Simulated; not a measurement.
Consider WSeTe/WSeTe (multilayer of trigonal-prismatic sheets).

The cell holds 6 atoms: 2 W, 2 Se and 2 Te. Its edges and angles: a = 3.338 Å, b = 3.338 Å, c = 43.100 Å, α = 90.0°, β = 90.0°, γ = 120.0°. Regions: layer 1 (WSeTe), 3 atoms (1 W, 1 Se and 1 Te); layer 2 (WSeTe), 3 atoms (1 W, 1 Se and 1 Te). Vacuum lies along c.

```xyz
6
Lattice="3.3382 0.0000 0.0000 -1.6691 2.8909 0.0000 0.0000 0.0000 43.1000" Properties=species:S:1:pos:R:3
W     0.0000    1.9273   18.4480
Se    1.6691    0.9636   20.0791
Te    1.6691    0.9636   16.5697
W     1.6691    0.9636   24.9007
Se    0.0000    1.9273   26.5303
Te    0.0000    1.9273   23.0188
```

The structure was relaxed with PBEsol-D3(BJ). At the settings of the band run the largest force is still 0.12 eV/Å. The runs that relaxed it are not among those shown. Spin-orbit coupling is left out unless a run names it.

Gaps computed with an electronic-structure code without a self-energy: PBEsol 0.82 eV and PBEsol+SOC 0.62 eV.

Question: Estimate the G0W0@PBEsol gap with 6×6×1 mesh, 494 empty bands, screening to 65 eV, PAW set soft_1 files.

About 1.19 eV: on its mesh the run moves the gap from 0.87 eV by +0.37 eV, and the mesh misses the edges by 0.06 eV. Spin-orbit coupling is not in that value; its −0.20 eV at the PBEsol level would bring it to about 1.00 eV. Bands and cutoff are finite, so the gap is not at the basis limit. The miss can reach some tenths of an eV and take either sign; the mesh is an error of its own. The mesh in the plane is coarse for a sheet; gap and any exciton binding can still move on denser ones. The many-body steps are scalar-relativistic: spin-orbit coupling is not in them.

What the underlying runs cost (TeWSe, 6 atoms, k-mesh 6×6×1, cutoff 420 eV), all on 4 threads of Arm Neoverse V1, shared host:

| run | level | empty bands | screening cutoff | frequencies | wall time |
| --- | --- | --- | --- | --- | --- |
| SCF and bands | PBEsol | – | – | – | 18 s |
| G0W0 | PBEsol | 494 | 65 eV | contour deformation | 13 min |
| SCF and bands | PBEsol, spin-orbit | – | – | – | 67 s |

[Paths, hosts, dates, memory and timing lines, banners, echoed tables and standing remarks are left out of the program output.]

[Logs are printed without paths, hosts, clocks, repeated set-up lines and the standing remarks that a program may print on its own settings, such as how far it seeks lower states.]

[Runs of the session that timed out or met a known fault of the program may be left out.]

[Cells called generated may have been cut or substituted from an entry of the Crystallography Open Database or the Materials Project.]

[Hosts, paths, dates, database ids (printed as entryN), source tags and the programs' standing remarks are cut or masked in the printed files.]
